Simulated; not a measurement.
# Ionic liquid EMIM+ Cl- at 300 K (100 atoms): cost and accuracy of settings, part 2 of 3

One fixed geometry of ionic liquid EMIM+ Cl- at 300 K (100 atoms) is solved on a ladder of settings. A setting counts as converged where the r.m.s. difference of forces stays under 1 % of the r.m.s. force.

Kohn-Sham DFT, PBE+D4, PAW (set soft_2), plane waves.

The cell: 30 C, 10 N, 55 H and 5 Cl. The network of contacts between molecules at the start is that of the classical potential that made the cell. The density was typed from a rule of thumb and may lie off the real one at this temperature. Only the Γ point is sampled in the main run, in a cell whose shortest periodic width is 10 Å.

So far. Step 3 (Cutoff 350 eV): Forces differ from the reference by 21 meV/Å r.m.s., 2.1 % of their size, over a tolerance of 1 %; the energy by +18 meV/atom and the pressure by +0.19 GPa. Step 4 (Own harder PAW set (870 eV)): Forces differ from the reference by 9.4 meV/Å r.m.s., 0.93 % of their size. It took 28 s and 12 cycles; the reference's time can't be set against it, since the two runs asked for unlike analyses.

### Step 5. Functional HSE06+D4

HSE06 mixes in a quarter of exact exchange at short range, which counters self-interaction, at a higher cost. Besides, the parameters of the dispersion term change with the functional.

This step: Kohn-Sham DFT, HSE06+D4, PAW (set soft_2), plane waves.

The input, input.yaml:

```yaml
crystal:
  lattice:
    - [10.09864, 0.0, 0.0]
    - [0.0, 10.09864, 0.0]
    - [0.0, 0.0, 10.09864]
  atoms:
    [... the 100 atom lines of step 2 ...]
kpoints:
  mp_grid: { grid: [1, 1, 1] }
hamiltonian:
  xc: hse06
  dispersion: d4
scf:
  occupations: { method: fixed }
output:
  forces: true
  stress: true
  populations: true
  dos:
    method: { smearing: { sigma: 0.15 } }
    de: 0.1
    projected: { site_lists: { C: [C], Cl: [Cl], H: [H], "N": ["N"] } }
  eigenvalues: true
```

Started as:

```console
$ dft run input.yaml --threads 4 --pin off --max-ram 8192MiB --backend cpu --events-out ev --progress --plain --runs-dir out
```

Output:

```text
Warning: output.stress: scf.convergence.dr2_threshold = 1e-7 eV (the SCF's general default) is looser than the 1.6e-9 eV advised for a printed stress (1e-10 eV for each atom of the cell: 100, of which 16 are counted). What an SCF threshold leaves in a stress goes as its square root, and in the free energy as the threshold itself, and one threshold admits the most on a small cell: [...]
Warning: output.stress: scf.exx.energy_threshold = 1e-6 eV is looser than the 1.6e-7 eV advised for a stress under a hybrid functional (1e-8 eV for each atom of the cell: 100, of which 16 are counted). Every SCF of the exchange loop can meet its threshold on dr2 while the loop round them stops early: [...]
exact exchange: scf.exx.singularity resolves to wigner_seitz, which cuts the screened interaction at the faces of the exchange supercell's Wigner-Seitz cell, so that each pair interacts once, at the shortest of its separations (the periodic images that this leaves out come, [...]
[...]
davidson cushion auto → on  (no smearing: the cushion is to keep the highest requested band from converging to the state above it; pin scf.eigensolver.cushion to override)
Crystal: 100 atoms, lattice volume = 1029.885 Å³
Basis set: ecut = 420 eV, 20005 PW (Γ), exchange–correlation on 144×144×144 points (8 copies of the dense FFT grid, shifted against one another)
Bands: 230, of which v1, the nominal top of the filled ones, is band 130 counted from 1 (129 counted from 0)
Symmetry: 1 space group operations
[...]
k-points: 1
[...]
SCF iter   1: F=—  HF=-17653.416984 eV  |F-HF|=—  |Δ(HF+E_count)|=         —  Δρ=6.44e-3  dr2=5.88e-1  ethr=1.77e-3  ⟨swp⟩=10.0  Hψ=1277  notcnv=0
[...]
iter 5 solved again at ethr=1.04e-7 eV; its pass at ethr=3.60e-6 eV (dr2=2.71e-4 eV) is discarded
SCF iter   5: F=-17653.284495 eV  HF=-17653.284353 eV  |F-HF|=1.42e-4  |Δ(HF+E_count)|=   9.47e-4  Δρ=2.13e-4  dr2=2.75e-4  ethr=1.04e-7  ⟨swp⟩=4.0  Hψ=1157  notcnv=0
SCF 1 stopped early in 5 iterations: F = -17653.284495 eV  dr2 = 2.75e-4
[...]
Exchange kernel: α = 0.2500, screened, ω = 0.2079 Å⁻¹, Wigner–Seitz truncation, v(0) = 910.5392 eV·Å³, q-mesh 1×1×1, nearest image of the exchange supercell L = 10.10 Å, pair-density grid 50×50×50, without the augmentation charges, whose exchange is taken in its separable form (sized by the pseudopotential files, 72×72×72 at the most)
Frozen-core exchange: fock
SCF iter   1: F=—  HF=-17658.255976 eV  |F-HF|=—  |Δ(HF+E_count)|=         —  Δρ=5.72e-3  dr2=2.11e-1  ethr=1.06e-6  ⟨swp⟩=9.0  Hψ=1401  notcnv=0
[...]
SCF iter   6: F=—  HF=-17658.233210 eV  |F-HF|=—  |Δ(HF+E_count)|=   9.84e-4  Δρ=1.85e-4  dr2=4.07e-4  ethr=1.00e-7  ⟨swp⟩=6.0  Hψ=764  notcnv=0
SCF iter   7: F=-17658.233093 eV  HF=-17658.233106 eV  |F-HF|=1.24e-5  |Δ(HF+E_count)|=   1.04e-4  Δρ=4.48e-5  dr2=2.02e-5  ethr=1.00e-7  ⟨swp⟩=3.0  Hψ=631  notcnv=0
SCF 2 stopped early in 7 iterations: F = -17658.233093 eV  dr2 = 2.02e-5
  Residual-converged pass: ⟨swp⟩=4.0  Hψ=588  notcnv=0  max |occ|·‖R‖ = 5.3e-6 eV (tolerance 6.7e-6 eV)  dr2=2.03e-5  dr2_onsite=4.24e-7  max |Δocc| = 0.0e0
[...]
hybrid outer 1: dexx = +6.214e-2 eV, tail = 6.30e-5 eV
[...]
Frozen-core exchange: fock
SCF iter   1: F=—  HF=-17658.232801 eV  |F-HF|=—  |Δ(HF+E_count)|=         —  Δρ=3.38e-5  dr2=1.08e-5  ethr=1.21e-7  ⟨swp⟩=6.0  Hψ=596  notcnv=0
[...]
SCF iter   5: F=—  HF=-17658.232800 eV  |F-HF|=—  |Δ(HF+E_count)|=   3.35e-8  Δρ=1.27e-6  dr2=1.60e-8  ethr=1.47e-11  ⟨swp⟩=10.0  Hψ=771  notcnv=0
SCF iter   6: F=-17658.232800 eV  HF=-17658.232800 eV  |F-HF|=2.36e-10  |Δ(HF+E_count)|=   3.15e-9  Δρ=3.22e-7  dr2=1.75e-9  ethr=4.81e-12  ⟨swp⟩=3.0  Hψ=567  notcnv=0
SCF 3 converged in 6 iterations: F = -17658.232800 eV  dr2 = 1.75e-9
[...]
hybrid outer 2: dexx = +2.035e-6 eV, tail = 5.26e-9 eV, Δε = 1.84e-3 eV (about 2.08e-5 eV left of the loop's levels), ΔF = 5.40e-3 eV/Å (tail 2.80e-4)
hybrid SCF converged: 2 outer / 13 inner (+5 warm-up), last move |dexx| = 2.03e-6 eV, tail = 5.26e-9 eV
Stability not checked: this state was not tested for a lower state beside it, because the functional holds exact exchange (a hybrid, or Hartree-Fock), whose exchange loop this test does not read (fock_operator; see scf.lower_state_search)
Free energy (F): -17658.232800 eV
Frozen-core exchange: fock
[...]
Internal energy: -17658.232800 eV  (E = F + TS)
E sigma→0 (E₀):  -17658.232800 eV
Fermi energy:    0.259098 eV
[...]
Σ components = -17658.232800   (vs F -17658.232800, Δ=0.00e0)
--- Forces (eV/Å), atoms counted from 1 ---
  atom   1  C      1.73808136    -0.94735311     0.46168816
  atom   2  C     -0.65117795    -1.14264043     0.86554403
  atom   3  N      0.19410697     2.00797080     0.62074850
  atom   4  C      2.23366749     2.33724148     0.35975044
[...]
atom 100  Cl    -0.01539191    -0.17354512     0.02588671
  max |Σ_I F_I| component: 9.88e-5 eV/Å
--- Stress (GPa, compression-positive) ---
       -0.178463       0.146043      -1.129531
        0.146041       0.845369      -0.224751
       -1.129530      -0.224752       0.470917
  P = ⅓ Tr σ = 0.3793 GPa (3.793 kbar)
--- Band table (eV) ---
[...]
--- Löwdin populations: 100 sites ---
  site symbol       q [e]
     0      C      4.4366
     1      C      4.1464
     2      N      4.9772
[...]
99     Cl      7.8162
  spilling = 0.013504 (of n_electrons = 260.000000)
```

It took 1.9 min on 4 threads of Arm Neoverse V2, shared host; peak memory 2.1 GiB; 7 min of CPU time.

The program notes that the exchange threshold is loose for the stress and the SCF threshold is loose for the stress.

Forces differ from the reference by 189 meV/Å r.m.s., 19 % of their size; the pressure by -2.3 GPa and the gap by +1.4 eV. It took 1.9 min and 18 cycles; the reference's time can't be set against it, since the two runs asked for unlike analyses.

The run gave:

* free energy: -17658.2328 eV
* free energy per atom: -176.5823 eV/atom
* SCF cycles: 18
* pressure: 0.3793 GPa
* r.m.s. force component: 1.035 eV/Å
* longest force: 4.599 eV/Å
* Fermi energy: 0.2591 eV
* gap (highest filled to lowest empty level): 3.693 eV
* spilling of the projection: 0.0135

Length of the force by element:

```
element  coordination  atoms  mean length of the force (eV/Å)  spread  least   most
      C           all     30                             2.18    1.09  0.417   4.60
     Cl           all      5                            0.227  0.0789  0.109  0.334
      H           all     55                             1.15   0.588  0.281   3.02
      N           all     10                             2.23   0.397   1.68   2.94
```

Löwdin charges by element (they lack the spilled electrons, 0.035 e an atom on average):

```
element  coordination  atoms  mean charge (e)  spread   least    most
      C           all     30           -0.158   0.176  -0.462   0.114
     Cl           all      5           -0.822  0.0076  -0.831  -0.811
      H           all     55            0.217  0.0266   0.167   0.268
      N           all     10           0.0384   0.015  0.0068   0.056
```

States in the cell by windows of 1 eV, zero at the Fermi level; the larger projections on atomic orbitals stand beside the total:

```
from (eV)  to (eV)  total   C p  H s  Cl p  N p
      -10       -9    9.1   4.2  1.4   0.0  2.5
       -9       -8   18.2   9.0  3.3   0.0  4.7
       -8       -7   28.9  15.7  6.7   0.0  5.1
       -7       -6   19.2  11.5  4.4   0.0  2.8
       -6       -5   26.4  16.3  7.9   0.1  1.7
       -5       -4    9.9   5.4  3.9   0.0  0.4
       -4       -3   10.6   3.7  2.0   0.1  4.7
       -3       -2    7.6   6.1  0.2   0.1  1.1
       -2       -1    4.9   3.4  0.0   1.3  0.2
       -1        0   27.0   0.5  0.1  25.8  0.1
        0        1    1.8   0.0  0.0   1.8  0.0
        1        3    0.0   0.0  0.0   0.0  0.0
        3        4    4.2   2.2  0.3   0.0  1.4
        4        5   12.9   7.8  0.9   0.1  2.5
```

With fixed occupations the program's Fermi level is the highest filled level; weight inside the gap is the broadening of levels at its edges.

Between -26 and -10 eV lie 96 more states.

The levels nearest the highest filled one (over half full), pooled over k-points and spins:

```
level less the highest filled one (eV)  occupation
                                -0.459           2
                                -0.399           2
                                -0.356           2
                                -0.173           2
                                -0.146           2
                                     0           2
                                  3.69           0
                                  3.90           0
                                  3.99           0
                                  4.33           0
                                  4.45           0
                                  4.48           0
```

### Step 6. Support functions low

With localised support functions most steps grow linearly with size, though the diagonalisation grows faster unless the density matrix is cut; this run measures error and cost at this size.

This step: Kohn-Sham DFT, PBE+D4, PAW (set soft_2), localised support functions (low).

input.yaml, the sections that differ from step 5:

```yaml
hamiltonian:
  xc: pbe
  dispersion: d4
scf:
  occupations: { method: fixed }
  eigensolver: { kind: { support_functions: { accuracy: low } } }
  max_iter: 150
output:
  forces: true
  stress: true
  populations: true
  dos:
    method: { smearing: { sigma: 0.08 } }
    de: 0.1
    projected: { site_lists: { C: [C], Cl: [Cl], H: [H], "N": ["N"] } }
  eigenvalues: true
# crystal, kpoints: as in step 5
```

Output:

```text
Warning: scf.eigensolver.kind.support_functions: disabling space-group detection — the functions' gradient is summed over unrotated k-points, so no spatial operation reduces the k-mesh or symmetrises the density; time reversal is kept, so that k and −k are solved as one point where they differ and the mesh holds both, and exact exchange and, on two spinor components, a DFT+U term hold to it where the run has them: [...]
settings of this run that can trade accuracy for cost: scf.eigensolver.kind.support_functions; scf.eigensolver.kind.support_functions.accuracy: low [...]
[...]
Crystal: 100 atoms, lattice volume = 1029.885 Å³
Basis set: ecut = 420 eV, 20005 PW (Γ), exchange–correlation on 144×144×144 points (8 copies of the dense FFT grid, shifted against one another)
Bands: 156, of which v1, the nominal top of the filled ones, is band 130 counted from 1 (129 counted from 0)
Symmetry: 1 space group operations
k-points: 1
[...]
SCF iter   1: F=—  HF=-17673.781382 eV  |F-HF|=—  |Δ(HF+E_count)|=         —  Δρ=1.07e-1  dr2=1.31e2  ethr=1.00e-1
[...]
SCF iter  10: F=—  HF=-17654.294855 eV  |F-HF|=—  |Δ(HF+E_count)|=   2.58e-3  Δρ=8.29e-5  dr2=1.03e-4  ethr=1.02e-7  κ⁻¹=7.8e-6(r=7)
SCF iter  11: F=-17654.296567 eV  HF=-17654.296568 eV  |F-HF|=8.19e-7  |Δ(HF+E_count)|=   1.71e-3  Δρ=1.92e-5  dr2=7.14e-6  ethr=3.96e-8
SCF 1 converged in 11 iterations: F = -17654.312896 eV  dr2 = 7.14e-6
[...]
output.dos: on the support functions the solved levels are converged up to 4.917 eV from the Fermi level, so that the curves end at 4.439 eV, below the run's highest bands: a larger scf.n_extra_bands or scf.max_iter (beside forces or a stress its default or more) can extend them
SCF converged after 11 iterations
[...]
Free energy (F): -17654.312896 eV
[...]
Internal energy: -17654.312896 eV  (E = F + TS)
E sigma→0 (E₀):  -17654.312896 eV
Fermi energy:    1.128616 eV
[...]
Σ components = -17654.312896   (vs F -17654.312896, Δ=0.00e0)
--- Forces (eV/Å), atoms counted from 1 ---
  atom   1  C      1.70453681    -0.97779389     0.47096252
  atom   2  C     -0.58812584    -1.09684173     0.79763760
  atom   3  N      0.54855038     1.70622332     0.44023129
  atom   4  C      2.48276158     2.36435183     0.03756409
[...]
atom 100  Cl    -0.02471836    -0.16787218     0.03785003
  max |Σ_I F_I| component: 1.33e-2 eV/Å
--- Stress (GPa, compression-positive) ---
        2.663019      -0.349694      -1.343397
       -0.349690       2.491608      -0.510238
       -1.343411      -0.510219       2.894990
  P = ⅓ Tr σ = 2.6832 GPa (26.832 kbar)
--- Band table (eV) ---
[...]
--- Löwdin populations: 100 sites ---
  site symbol       q [e]
     0      C      4.4438
     1      C      4.1578
     2      N      4.9575
[...]
99     Cl      7.7859
  spilling = 0.013164 (of n_electrons = 260.000000)
[...]
```

It took 49 s on 4 threads; peak memory 1.5 GiB; 3.2 min of CPU time.

The program notes that the band table was not solved further than the SCF left it and it switched symmetry off.

Keys that differ from the reference: support_functions.accuracy = "low" and scf.max_iter = 150.

Forces differ from the reference by 5.5 meV/Å r.m.s., 0.55 % of their size, within a tolerance of 1 %; the energy by -3.5 meV/atom and the pressure by -0.027 GPa. It took 49 s and 11 cycles; the reference's time can't be set against it, since the two runs asked for unlike analyses.

### Step 7. Support functions medium

With localised support functions most steps grow linearly with size, though the diagonalisation grows faster unless the density matrix is cut; this run measures error and cost at this size.

This step: Kohn-Sham DFT, PBE+D4, PAW (set soft_2), localised support functions (medium).

input.yaml, the sections that differ from step 6:

```yaml
scf:
  occupations: { method: fixed }
  eigensolver: { kind: { support_functions: { accuracy: medium } } }
  max_iter: 150
output:
  forces: true
  stress: true
  populations: true
  dos:
    method: { smearing: { sigma: 0.1 } }
    de: 0.1
    projected: { site_lists: { C: [C], Cl: [Cl], H: [H], "N": ["N"] } }
  eigenvalues: true
# crystal, kpoints, hamiltonian: as in step 6
```

Output:

```text
[...]
Crystal: 100 atoms, lattice volume = 1029.885 Å³
Basis set: ecut = 420 eV, 20005 PW (Γ), exchange–correlation on 144×144×144 points (8 copies of the dense FFT grid, shifted against one another)
Bands: 156, of which v1, the nominal top of the filled ones, is band 130 counted from 1 (129 counted from 0)
Symmetry: 1 space group operations
k-points: 1
[...]
SCF iter   1: F=—  HF=-17673.779961 eV  |F-HF|=—  |Δ(HF+E_count)|=         —  Δρ=1.07e-1  dr2=1.31e2  ethr=1.00e-1
[...]
SCF iter  12: F=—  HF=-17654.297965 eV  |F-HF|=—  |Δ(HF+E_count)|=   1.28e-3  Δρ=1.16e-5  dr2=2.34e-6  ethr=2.84e-9  κ⁻¹=1.6e-5(r=7)
SCF iter  13: F=-17654.298981 eV  HF=-17654.298981 eV  |F-HF|=7.76e-8  |Δ(HF+E_count)|=   1.02e-3  Δρ=5.37e-6  dr2=5.44e-7  ethr=8.99e-10
SCF 1 converged in 13 iterations: F = -17654.312899 eV  dr2 = 5.44e-7
[...]
SCF converged after 13 iterations
[...]
Free energy (F): -17654.312899 eV
[...]
Internal energy: -17654.312899 eV  (E = F + TS)
E sigma→0 (E₀):  -17654.312899 eV
Fermi energy:    1.129898 eV
[...]
Σ components = -17654.312899   (vs F -17654.312899, Δ=0.00e0)
--- Forces (eV/Å), atoms counted from 1 ---
  atom   1  C      1.70494254    -0.97784847     0.47082837
  atom   2  C     -0.58788063    -1.09692086     0.79747514
  atom   3  N      0.54862731     1.70589675     0.43998152
  atom   4  C      2.48297016     2.36483666     0.03737018
[...]
atom 100  Cl    -0.02469592    -0.16793598     0.03781570
  max |Σ_I F_I| component: 1.29e-2 eV/Å
--- Stress (GPa, compression-positive) ---
        2.662543      -0.349893      -1.343370
       -0.349890       2.490918      -0.510358
       -1.343383      -0.510339       2.894440
  P = ⅓ Tr σ = 2.6826 GPa (26.826 kbar)
--- Band table (eV) ---
[...]
--- Löwdin populations: 100 sites ---
  site symbol       q [e]
     0      C      4.4438
     1      C      4.1578
     2      N      4.9575
[...]
99     Cl      7.7859
  spilling = 0.013164 (of n_electrons = 260.000000)
[...]
```

Run time: 55 s. Hardware: 4 threads; peak memory 1.5 GiB.

Keys that differ from the reference: support_functions.accuracy = "medium" and scf.max_iter = 150.

Forces differ from the reference by 5.5 meV/Å r.m.s., 0.54 % of their size, within a tolerance of 1 %; the energy by -3.5 meV/atom and the pressure by -0.028 GPa. It took 55 s and 13 cycles; the reference's time can't be set against it, since the two runs asked for unlike analyses.

### Step 8. K-mesh 2×2×2

A denser mesh tests the sampling of the Brillouin zone.

This step: Kohn-Sham DFT, PBE+D4, PAW (set soft_2), plane waves.

input.yaml, the sections that differ from step 7:

```yaml
kpoints:
  mp_grid: { grid: [2, 2, 2] }
scf:
  occupations: { method: fixed }
# crystal, hamiltonian, output: as in step 7
```

Output:

```text
[...]
Crystal: 100 atoms, lattice volume = 1029.885 Å³
Basis set: ecut = 420 eV, 20005 PW (Γ), exchange–correlation on 144×144×144 points (8 copies of the dense FFT grid, shifted against one another)
Bands: 230, of which v1, the nominal top of the filled ones, is band 130 counted from 1 (129 counted from 0)
Symmetry: 1 space group operations
[...]
k-points: 8
[...]
SCF iter   1: F=—  HF=-17654.106306 eV  |F-HF|=—  |Δ(HF+E_count)|=         —  Δρ=6.48e-3  dr2=6.05e-1  ethr=1.77e-3  ⟨swp⟩=5.0  Hψ=6499  notcnv=0  defer=784
[...]
SCF iter   8: F=—  HF=-17653.969898 eV  |F-HF|=—  |Δ(HF+E_count)|=   4.54e-6  Δρ=8.30e-6  dr2=8.15e-7  ethr=1.65e-9  ⟨swp⟩=2.0  Hψ=2123  notcnv=0  defer=733
SCF iter   9: F=-17653.969898 eV  HF=-17653.969898 eV  |F-HF|=6.11e-8  |Δ(HF+E_count)|=   4.07e-7  Δρ=2.54e-6  dr2=7.93e-8  ethr=3.85e-11  ⟨swp⟩=16.0  Hψ=14175  notcnv=0
SCF 1 converged in 9 iterations: F = -17653.969898 eV  dr2 = 7.93e-8
[...]
SCF converged after 9 iterations
Free energy (F): -17653.969898 eV
[...]
Internal energy: -17653.969898 eV  (E = F + TS)
E sigma→0 (E₀):  -17653.969898 eV
Fermi energy:    1.132281 eV
[...]
Σ components = -17653.969898   (vs F -17653.969898, Δ=0.00e0)
--- Forces (eV/Å), atoms counted from 1 ---
  atom   1  C      1.70299956    -0.97623120     0.48855434
  atom   2  C     -0.59268842    -1.09748277     0.78283878
  atom   3  N      0.56142783     1.70040499     0.42951865
  atom   4  C      2.47730622     2.36548781     0.02865521
[...]
atom 100  Cl    -0.02368864    -0.16286239     0.03824597
  max |Σ_I F_I| component: 1.07e-4 eV/Å
--- Stress (GPa, compression-positive) ---
        2.742295      -0.356989      -1.347075
       -0.356991       2.465490      -0.518783
       -1.347074      -0.518784       2.918991
  P = ⅓ Tr σ = 2.7089 GPa (27.089 kbar)
--- Band table (eV; the first three rows and the last of 8) ---
[...]
--- Löwdin populations: 100 sites ---
  site symbol       q [e]
     0      C      4.4438
     1      C      4.1579
     2      N      4.9578
[...]
99     Cl      7.7866
  spilling = 0.013158 (of n_electrons = 260.000000)
```

The job ended after 69 s (4 threads; peak memory 4.9 GiB; 4.5 min of CPU time).

Forces differ from the reference by 7.0 meV/Å r.m.s., 0.70 % of their size, within a tolerance of 1 %; the energy by -0.12 meV/atom and the gap by -0.0068 eV. It took 69 s and 9 cycles; the reference's time can't be set against it, since the two runs asked for unlike analyses.

(Part 2 of 3 ends here.)

[Logs are printed without paths, hosts, clocks, repeated set-up lines and the standing remarks that a program may print on its own settings, such as how far it seeks lower states.]

[Hosts, paths, dates, database ids (printed as entryN), source tags and the programs' standing remarks are cut or masked in the printed files.]
